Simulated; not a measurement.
# Dielectric response of PbF2 (111) films

How well do thin fluorite PbF2 (111) films screen a perpendicular field?

Method: plane-wave DFT, PBE, built-in PAW, in the first sound run; inputs show where later runs differ.

This is a report of a sequence of runs, with most program output left out.

## Step 1: Set-up

The cell holds 6 atoms: 4 F and 2 Pb. Cell: a = 4.200 Å, b = 4.200 Å, c = 23.144 Å, α = 90.0°, β = 90.0°, γ = 120.0°. It derives from PbF2 (fluorite PbF2). Vacuum lies along c.

## Step 2: Relaxation, 6 atoms, units 2

The structure is relaxed first, because levels and dipoles at a surface follow the positions of the outer atoms.

input.yaml reads:

```yaml
crystal:
  lattice:
    - [4.20021428, 0.0, 0.0]
    - [-2.10010714, 3.63749227, 0.0]
    - [0.0, 0.0, 23.1441908985]
  atoms:
    - { symbol: F, position: [0.66666667, 0.33333333, 0.388866478] }
    - { symbol: Pb, position: [0.33333333, 0.66666667, 0.4259109853] }
    - { symbol: F, position: [0.0, 0.0, 0.4629554927] }
    - { symbol: F, position: [0.33333333, 0.66666667, 0.5370445073] }
    - { symbol: Pb, position: [0.0, 0.0, 0.5740890147] }
    - { symbol: F, position: [0.66666667, 0.33333333, 0.611133522] }
kpoints:
  mp_grid: { grid: [6, 6, 1] }
hamiltonian:
  xc: pbe
scf:
  occupations: { method: fixed }
  convergence: { dr2_threshold: 1.0e-09 }
efield:
  axis: 3
  dipole_correction: true
  ramp_position: 0.97
  ramp_width: 0.06
relax:
  f_tol: 0.003
  max_steps: 100
output:
  eigenvalues: true
  write_potential: true
  write_density: true
  volumetric_format: npy
```

Started as:

```sh
> dft run input.yaml --threads 4 --pin off --max-ram 12288MiB --backend cpu --events-out ev --progress --plain --runs-dir out
```

It took 16 s on 4 threads of Arm Neoverse V1, shared host; peak memory 0.66 GiB; 61 s of CPU time.

The steps of the relaxation:

```
step  energy less that of the first step (eV)  largest force component (eV/Å)
   1                                   0.0000                          0.3819
   2                                  -0.0061                          0.8313
   3                                  -0.0810                          0.1010
   4                                  -0.0837                          0.0418
   5                                  -0.0842                          0.0075
   6                                  -0.0842                          0.0119
   7                                  -0.0842                          0.0001
```

Relaxation step 6 was tried and not accepted.

Forces are held to the 6 operations that the run works with; a distortion that breaks them can't arise in this run.

The atoms that moved most (Å):

| atom | dx | dy | dz | length |
| --- | --- | --- | --- | --- |
| F1 | 0.000 | 0.000 | 0.154 | 0.154 |
| F6 | 0.000 | 0.000 | -0.154 | 0.154 |
| F4 | 0.000 | 0.000 | -0.138 | 0.138 |
| F3 | 0.000 | 0.000 | 0.138 | 0.138 |
| Pb2 | 0.000 | 0.000 | 0.011 | 0.011 |
| Pb5 | 0.000 | 0.000 | -0.011 | 0.011 |

Final coordinates:

```cif
data_structure
_symmetry_space_group_name_H-M 'P 1'
_symmetry_Int_Tables_number 1
_cell_length_a 4.2002
_cell_length_b 4.2002
_cell_length_c 23.1442
_cell_angle_alpha 90.000
_cell_angle_beta 90.000
_cell_angle_gamma 120.000
_cell_volume 353.60
loop_
_atom_site_label
_atom_site_type_symbol
_atom_site_fract_x
_atom_site_fract_y
_atom_site_fract_z
_atom_site_occupancy
F1 F 0.66667 0.33333 0.39551 1
Pb2 Pb 0.33333 0.66667 0.42638 1
F3 F 0.00000 0.00000 0.46892 1
F4 F 0.33333 0.66667 0.53108 1
Pb5 Pb 0.00000 0.00000 0.57362 1
F6 F 0.66667 0.33333 0.60449 1
```

This step gave:

| Item | Value |
| --- | --- |
| gap on the k-mesh | 4.447 eV |
| dipole along the normal | 3.14e-7 e·Å |
| ionisation energy, upper face | 6.663 eV |
| electron affinity, upper face | 2.217 eV |

Running mean over 3.429 Å of the planar mean; the ramp of the sawtooth is left out. Electron's electrostatic potential energy less the highest filled level against z:

```csv
z (Å),electron's electrostatic potential energy less the highest filled level (eV)
4,6.66
5,6.66
6,6.65
7,6.34
8,3.42
9,0.260
10,-0.923
11,-1.25
12,-1.19
13,-0.993
14,-0.0768
15,2.93
16,6.13
17,6.65
18,6.66
19,6.66
20,6.66
```

The relaxation took 7 steps and lowered the energy by 0.084 eV; the largest force on the free atoms ends at 8.2e-5 eV/Å.

The gap is 4.45 eV, with the valence edge 6.66 eV and the conduction edge 2.22 eV under the upper vacuum level.

## Step 3: Single point, 6 atoms, units 2, field 0.1 V/Å

A sawtooth potential applies the field, turning back in the middle of the vacuum. With the dipole correction the typed value is the field outside the slab. The induced dipole is small, so the SCF threshold is tight.

input.yaml reads:

```yaml
crystal:
  lattice:
    - [4.2002142813, 0.0, 0.0]
    - [-2.1001071406, 3.6374922689, 0.0]
    - [0.0, 0.0, 23.1441908985]
  atoms:
    - { symbol: F, position: [0.6666666667, 0.3333333333, 0.3955078795] }
    - { symbol: Pb, position: [0.3333333333, 0.6666666667, 0.4263767576] }
    - { symbol: F, position: [0.0, 0.0, 0.4689224554] }
    - { symbol: F, position: [0.3333333333, 0.6666666667, 0.5310775386] }
    - { symbol: Pb, position: [0.0, 0.0, 0.5736232443] }
    - { symbol: F, position: [0.6666666667, 0.3333333333, 0.6044921246] }
kpoints:
  mp_grid: { grid: [6, 6, 1] }
hamiltonian:
  xc: pbe
scf:
  occupations: { method: fixed }
  convergence: { dr2_threshold: 1.0e-10 }
efield:
  axis: 3
  dipole_correction: true
  ramp_position: 0.9262
  ramp_width: 0.1476
  amplitude: 0.1
output:
  write_potential: true
  write_density: true
  volumetric_format: npy
```

Wall time 3.1 s (4 threads); peak memory 0.59 GiB; 12 s of CPU time.

This step gave:

| Quantity | Value |
| --- | --- |
| gap on the k-mesh | 4.383 eV |
| dipole along the normal | 0.04089 e·Å |

The dipole is 0.0409 e·Å, and the gap on the mesh 4.383 eV.

## Step 4: Single point, 6 atoms, units 2, field -0.1 V/Å

Edit input.yaml of step 3 so:

```diff
@@ -24,3 +24,3 @@
   ramp_width: 0.1476
-  amplitude: 0.1
+  amplitude: -0.1
 output:
```

Run time: 3.1 s. Hardware: 4 threads; peak memory 0.59 GiB.

The dipole is -0.0409 e·Å, and the gap on the mesh 4.383 eV.

## Step 5: Response with the atoms held, 6 atoms, units 2

This step: plane-wave DFT, PBE, built-in PAW; response to a field along the normal, atoms held.

The two fields give this film's response with the atoms held: the electronic part.

Numbers from this step:

```
equivalent conductor thickness p/(ε₀AE) : 4.843 Å
distance between the outer atoms        : 4.837 Å
thickness                               : 6.859 Å
```

Local field over the applied field, running mean. From the potentials at -0.1 and 0.1 V/Å; running mean over 3.429 Å, taken twice. Local field over applied field against z:

| z (Å) | local field over applied field |
| --- | --- |
| 4.5 | 0.903 |
| 5.0 | 0.986 |
| 5.5 | 0.980 |
| 6.0 | 0.954 |
| 6.5 | 0.911 |
| 7.0 | 0.850 |
| 7.5 | 0.774 |
| 8.0 | 0.685 |
| 8.5 | 0.591 |
| 9.0 | 0.499 |
| 9.5 | 0.421 |
| 10.0 | 0.360 |
| 10.5 | 0.317 |
| 11.0 | 0.290 |
| 11.5 | 0.278 |
| 12.0 | 0.285 |
| 12.5 | 0.308 |
| 13.0 | 0.346 |
| 13.5 | 0.401 |
| 14.0 | 0.475 |
| 14.5 | 0.564 |
| 15.0 | 0.658 |
| 15.5 | 0.749 |
| 16.0 | 0.830 |
| 16.5 | 0.896 |
| 17.0 | 0.944 |
| 17.5 | 0.974 |
| 18.0 | 0.989 |
| 18.5 | 0.939 |

Electrons, planar mean, per unit field. Table of induced electron density by z:

| z (Å) | induced electron density (e/Å³ per V/Å) |
| --- | --- |
| 4.19 | 1.5e-7 |
| 4.63 | 7.2e-7 |
| 5.06 | 2.0e-6 |
| 5.35 | 4.2e-6 |
| 5.79 | 1.3e-5 |
| 6.22 | 3.8e-5 |
| 6.65 | 1.1e-4 |
| 6.94 | 2.1e-4 |
| 7.38 | 5.3e-4 |
| 7.81 | 0.00124 |
| 8.25 | 0.00253 |
| 8.53 | 0.00332 |
| 8.97 | 0.00267 |
| 9.40 | 0.00119 |
| 9.84 | -2.3e-4 |
| 10.13 | -3.6e-4 |
| 10.56 | -0.00173 |
| 10.99 | -3.0e-4 |
| 11.43 | 1.9e-4 |
| 11.72 | -1.9e-4 |
| 12.15 | 3.0e-4 |
| 12.58 | 0.00173 |
| 13.02 | 3.6e-4 |
| 13.31 | 2.3e-4 |
| 13.74 | -0.00119 |
| 14.18 | -0.00267 |
| 14.61 | -0.00332 |
| 14.90 | -0.00253 |
| 15.33 | -0.00124 |
| 15.77 | -5.3e-4 |
| 16.20 | -2.1e-4 |
| 16.49 | -1.1e-4 |
| 16.92 | -3.8e-5 |
| 17.36 | -1.3e-5 |
| 17.79 | -4.2e-6 |
| 18.08 | -2.0e-6 |
| 18.52 | -7.2e-7 |
| 18.95 | -1.5e-7 |

By hand: between -0.1 and 0.1 V/Å the dipole changes by 0.08178 e·Å, a slope of 0.4089 e·Å²/V. A perfect conductor of thickness t has p = ε₀AEt, so t = 180.95 × 0.4089 / 15.278 = 4.84 Å (e/ε₀ = 180.95 V·Å, A in Å²).

The induced dipole is that of a conductor 4.84 Å thick.

## Step 6: Field on, atoms free, 6 atoms, field 0.05 V/Å

This step: plane-wave DFT, PBE, built-in PAW.

Now the atoms may follow the field. A weak field makes forces of meV/Å to tens of meV/Å, so the force tolerance is set well below the usual one.

Edit input.yaml of step 4 so:

```diff
@@ -22,5 +22,8 @@
   dipole_correction: true
-  ramp_position: 0.9262
-  ramp_width: 0.1476
-  amplitude: -0.1
+  ramp_position: 0.97
+  ramp_width: 0.06
+  amplitude: 0.05
+relax:
+  f_tol: 0.0006
+  max_steps: 70
 output:
```

Wall time 7.6 s (4 threads); peak memory 0.61 GiB.

Hardly anything moved in the relaxation; the energy changed by under 0.2 meV an atom.

This step gave:

| Item | Value |
| --- | --- |
| gap on the k-mesh | 4.443 eV |
| dipole along the normal | 0.02814 e·Å |

The relaxation took 4 steps and lowered the energy by 1.9e-4 eV; the largest force on the free atoms ends at 3.7e-4 eV/Å.

The dipole is 0.0281 e·Å, and the gap on the mesh 4.443 eV.

## Step 7: Field on, atoms free, 6 atoms, field -0.05 V/Å

The opposite sign, again from the field-free geometry; the difference of the two cancels what relaxes without a field.

Edit input.yaml of step 6 so:

```diff
@@ -24,3 +24,3 @@
   ramp_width: 0.06
-  amplitude: 0.05
+  amplitude: -0.05
 relax:
```

Run time: 7.7 s. Hardware: 4 threads; peak memory 0.61 GiB.

No atom moved by 0.005 Å in the relaxation.

The relaxation took 4 steps and lowered the energy by 1.9e-4 eV; the largest force on the free atoms ends at 3.7e-4 eV/Å.

The dipole is -0.0281 e·Å, and the gap on the mesh 4.443 eV.

## Step 8: Response with the atoms relaxed, 6 atoms, units 2

This step: plane-wave DFT, PBE, built-in PAW; response to a field along the normal, atoms relaxed.

The two relaxed runs give the static response.

This step gave:

| Quantity | Value |
| --- | --- |
| equivalent conductor thickness p/(ε₀AE) | 6.666 Å |

Local field over the applied field, running mean. From the potentials at -0.05 and 0.05 V/Å; running mean over 3.429 Å, taken twice. Table of local field over applied field by z:

```
z (Å)  local field over applied field
 4.19                           0.999
 4.63                           0.996
 5.06                           0.988
 5.35                           0.971
 5.79                           0.961
 6.22                           0.949
 6.65                           0.896
 6.94                           0.836
 7.38                           0.716
 7.81                           0.596
 8.25                           0.481
 8.53                           0.416
 8.97                           0.338
 9.40                           0.218
 9.84                           0.102
10.13                          0.0518
10.56                          0.0171
10.99                          0.0344
11.43                          0.0496
11.72                          0.0496
12.15                          0.0344
12.58                          0.0171
13.02                          0.0518
13.31                           0.102
13.74                           0.218
14.18                           0.338
14.61                           0.416
14.90                           0.481
15.33                           0.596
15.77                           0.716
16.20                           0.836
16.49                           0.896
16.92                           0.949
17.36                           0.961
17.79                           0.971
18.08                           0.988
18.52                           0.996
18.95                           0.999
```

The induced dipole is that of a conductor 6.67 Å thick.

## Step 9: Relaxing the slab, 9 atoms, units 3

This step: plane-wave DFT, PBE, built-in PAW.

System of this step: PbF2 (111), 3 units. The cell holds 9 atoms: 6 F and 3 Pb. Cell: a = 4.200 Å, b = 4.200 Å, c = 26.574 Å, α = 90.0°, β = 90.0°, γ = 120.0°. It derives from PbF2 (fluorite PbF2). Vacuum lies along c.

The next thickness, treated alike, so that differences show the interior and the faces cancel.

input.yaml reads:

```yaml
crystal:
  lattice:
    - [4.20021428, 0.0, 0.0]
    - [-2.10010714, 3.63749227, 0.0]
    - [0.0, 0.0, 26.5736514975]
  atoms:
    - { symbol: F, position: [0.66666667, 0.33333333, 0.3386813438] }
    - { symbol: Pb, position: [0.33333333, 0.66666667, 0.3709450751] }
    - { symbol: F, position: [0.0, 0.0, 0.4032088063] }
    - { symbol: F, position: [0.33333333, 0.66666667, 0.4677362688] }
    - { symbol: Pb, position: [0.0, 0.0, 0.5] }
    - { symbol: F, position: [0.66666667, 0.33333333, 0.5322637312] }
    - { symbol: F, position: [0.0, 0.0, 0.5967911937] }
    - { symbol: Pb, position: [0.66666667, 0.33333333, 0.6290549249] }
    - { symbol: F, position: [0.33333333, 0.66666667, 0.6613186562] }
kpoints:
  mp_grid: { grid: [6, 6, 1] }
hamiltonian:
  xc: pbe
scf:
  occupations: { method: fixed }
  convergence: { dr2_threshold: 1.0e-09 }
efield:
  axis: 3
  dipole_correction: true
  ramp_position: 0.97
  ramp_width: 0.06
relax:
  f_tol: 0.003
  max_steps: 100
output:
  eigenvalues: true
  write_potential: true
  write_density: true
  volumetric_format: npy
  elf: true
```

It took 26 s on 4 threads; peak memory 0.8 GiB.

Relaxation path:

| step | energy less that of the first step (eV) | largest force component (eV/Å) |
| --- | --- | --- |
| 1 | 0.0000 | 0.3583 |
| 2 | 0.0352 | 0.6743 |
| 3 | -0.0453 | 0.0568 |
| 4 | -0.0466 | 0.0211 |
| 5 | -0.0468 | 0.0275 |
| 6 | -0.0470 | 0.0012 |

Relaxation step 2 was tried and not accepted.

Forces are held to the 6 operations that the run works with; a distortion that breaks them can't arise in this run.

The atoms that moved most (Å):

```csv
atom,dx,dy,dz,length
F6,0.000,0.000,0.074,0.074
F4,0.000,0.000,-0.074,0.074
F9,0.000,0.000,-0.072,0.072
F1,0.000,0.000,0.072,0.072
Pb2,0.000,0.000,-0.035,0.035
Pb8,0.000,0.000,0.035,0.035
F7,0.000,0.000,-0.033,0.033
F3,0.000,0.000,0.033,0.033
```

The relaxation took 6 steps and lowered the energy by 0.047 eV; the largest force on the free atoms ends at 0.0012 eV/Å.

The gap is 4.26 eV, with the valence edge 6.75 eV and the conduction edge 2.48 eV under the upper vacuum level.

## Step 10: Single point, 9 atoms, units 3, field 0.1 V/Å

input.yaml reads:

```yaml
crystal:
  lattice:
    - [4.2002142813, 0.0, 0.0]
    - [-2.1001071406, 3.6374922689, 0.0]
    - [0.0, 0.0, 26.5736514975]
  atoms:
    - { symbol: F, position: [0.6666666667, 0.3333333333, 0.3413980507] }
    - { symbol: Pb, position: [0.3333333333, 0.6666666667, 0.369639142] }
    - { symbol: F, position: [0.0, 0.0, 0.4044591907] }
    - { symbol: F, position: [0.3333333333, 0.6666666667, 0.464954302] }
    - { symbol: Pb, position: [0.0, 0.0, 0.500000001] }
    - { symbol: F, position: [0.6666666667, 0.3333333333, 0.5350456988] }
    - { symbol: F, position: [0.0, 0.0, 0.595540809] }
    - { symbol: Pb, position: [0.6666666667, 0.3333333333, 0.6303608573] }
    - { symbol: F, position: [0.3333333333, 0.6666666667, 0.6586019485] }
kpoints:
  mp_grid: { grid: [6, 6, 1] }
hamiltonian:
  xc: pbe
scf:
  occupations: { method: fixed }
  convergence: { dr2_threshold: 1.0e-10 }
efield:
  axis: 3
  dipole_correction: true
  ramp_position: 0.9374
  ramp_width: 0.1251
  amplitude: 0.1
output:
  write_potential: true
  write_density: true
  volumetric_format: npy
```

It took 5.7 s on 4 threads; peak memory 0.75 GiB.

The dipole is 0.0615 e·Å, and the gap on the mesh 4.155 eV.

## Step 11: Single point, 9 atoms, units 3, field -0.1 V/Å

Edit input.yaml of step 10 so:

```diff
@@ -27,3 +27,3 @@
   ramp_width: 0.1251
-  amplitude: 0.1
+  amplitude: -0.1
 output:
```

Wall time 5.7 s (4 threads); peak memory 0.75 GiB.

The dipole is -0.0615 e·Å, and the gap on the mesh 4.155 eV.

## Step 12: Response with the atoms held, 9 atoms, units 3

This step: plane-wave DFT, PBE, built-in PAW; response to a field along the normal, atoms held.

Local field over the applied field, running mean. From the potentials at -0.1 and 0.1 V/Å; running mean over 3.429 Å, taken twice. Table of local field over applied field by z:

| z (Å) | local field over applied field |
| --- | --- |
| 5 | 0.987 |
| 6 | 0.951 |
| 7 | 0.843 |
| 8 | 0.676 |
| 9 | 0.495 |
| 10 | 0.365 |
| 11 | 0.305 |
| 12 | 0.290 |
| 13 | 0.290 |
| 14 | 0.290 |
| 15 | 0.293 |
| 16 | 0.323 |
| 17 | 0.411 |
| 18 | 0.569 |
| 19 | 0.752 |
| 20 | 0.898 |
| 21 | 0.975 |
| 22 | 0.928 |

The induced dipole is that of a conductor 7.29 Å thick.

## Step 13: Relaxing in the field, 9 atoms, units 3, field 0.05 V/Å

This step: plane-wave DFT, PBE, built-in PAW.

The same pair of relaxations in the field for this thickness.

Edit input.yaml of step 11 so:

```diff
@@ -25,5 +25,8 @@
   dipole_correction: true
-  ramp_position: 0.9374
-  ramp_width: 0.1251
-  amplitude: -0.1
+  ramp_position: 0.97
+  ramp_width: 0.06
+  amplitude: 0.05
+relax:
+  f_tol: 0.0006
+  max_steps: 70
 output:
```

Wall time 19 s (4 threads); peak memory 0.76 GiB.

Relaxation path:

| step | energy less that of the first step (eV) | largest force component (eV/Å) |
| --- | --- | --- |
| 1 | 0.0000 | 0.0499 |
| 2 | 0.0002 | 0.0700 |
| 3 | -0.0003 | 0.0019 |
| 4 | -0.0003 | 0.0010 |
| 5 | -0.0003 | 0.0007 |
| 6 | -0.0003 | 0.0004 |

Relaxation step 2 was tried and not accepted.

Forces are held to the 6 operations that the run works with; a distortion that breaks them can't arise in this run.

Final coordinates:

```xyz
9
Lattice="4.2002 0.0000 0.0000 -2.1001 3.6375 0.0000 0.0000 0.0000 26.5737" Properties=species:S:1:pos:R:3
F     2.1001    1.2125    9.0684
Pb    0.0000    2.4250    9.8261
F     0.0000    0.0000   10.7471
F     0.0000    2.4250   12.3556
Pb    0.0000    0.0000   13.2906
F     2.1001    1.2125   14.2186
F     0.0000    0.0000   15.8247
Pb    2.1001    1.2125   16.7541
F     0.0000    2.4250   17.4964
```

The relaxation took 6 steps and lowered the energy by 3.1e-4 eV; the largest force on the free atoms ends at 3.6e-4 eV/Å.

The dipole is 0.0430 e·Å, and the gap on the mesh 4.259 eV.

## Step 14: Relaxing in the field, 9 atoms, units 3, field -0.05 V/Å

Edit input.yaml of step 13 so:

```diff
@@ -27,3 +27,3 @@
   ramp_width: 0.06
-  amplitude: 0.05
+  amplitude: -0.05
 relax:
```

Run time: 19 s. Hardware: 4 threads; peak memory 0.77 GiB.

Step by step:

| step | energy less that of the first step (eV) | largest force component (eV/Å) |
| --- | --- | --- |
| 1 | 0.0000 | 0.0499 |
| 2 | 0.0002 | 0.0700 |
| 3 | -0.0003 | 0.0019 |
| 4 | -0.0003 | 0.0010 |
| 5 | -0.0003 | 0.0007 |
| 6 | -0.0003 | 0.0004 |

Relaxation step 2 was tried and not accepted.

The run keeps the 6 symmetry operations that it works with, so distortions that break them were not tested.

The relaxation took 6 steps and lowered the energy by 3.1e-4 eV; the largest force on the free atoms ends at 3.6e-4 eV/Å.

The dipole is -0.0430 e·Å, and the gap on the mesh 4.259 eV.

## Step 15: Response with the atoms relaxed, 9 atoms, units 3

This step: plane-wave DFT, PBE, built-in PAW; response to a field along the normal, atoms relaxed.

Local field over the applied field, running mean. From the potentials at -0.05 and 0.05 V/Å; running mean over 3.429 Å, taken twice. Local field over applied field against z:

z (Å), local field over applied field and a bar from the least value:
```
        5      0.985 ##############################
        6      0.948 #############################
        7      0.794 ########################
        8      0.522 ################
        9      0.317 ##########
       10      0.076 ###
       11      0.052 ##
       12      0.013 #
       13      0.001 
       14     -0.015 
       15      0.034 #
       16      0.057 ##
       17      0.155 #####
       18      0.396 ############
       19      0.633 ###################
       20      0.891 ###########################
       21      0.954 #############################
       22      0.996 ##############################
```

The induced dipole is that of a conductor 10.20 Å thick.

[end of part 1 of 3]

[Logs are printed without paths, hosts, clocks, repeated set-up lines and the standing remarks that a program may print on its own settings, such as how far it seeks lower states.]

[Hosts, paths, dates, database ids (printed as entryN), source tags and the programs' standing remarks are cut or masked in the printed files.]

[Maps of the electrostatic potential energy from the program leave out the sawtooth potential of an applied field or a dipole correction, so their vacuum need not be flat; planar profiles and work functions include it.]
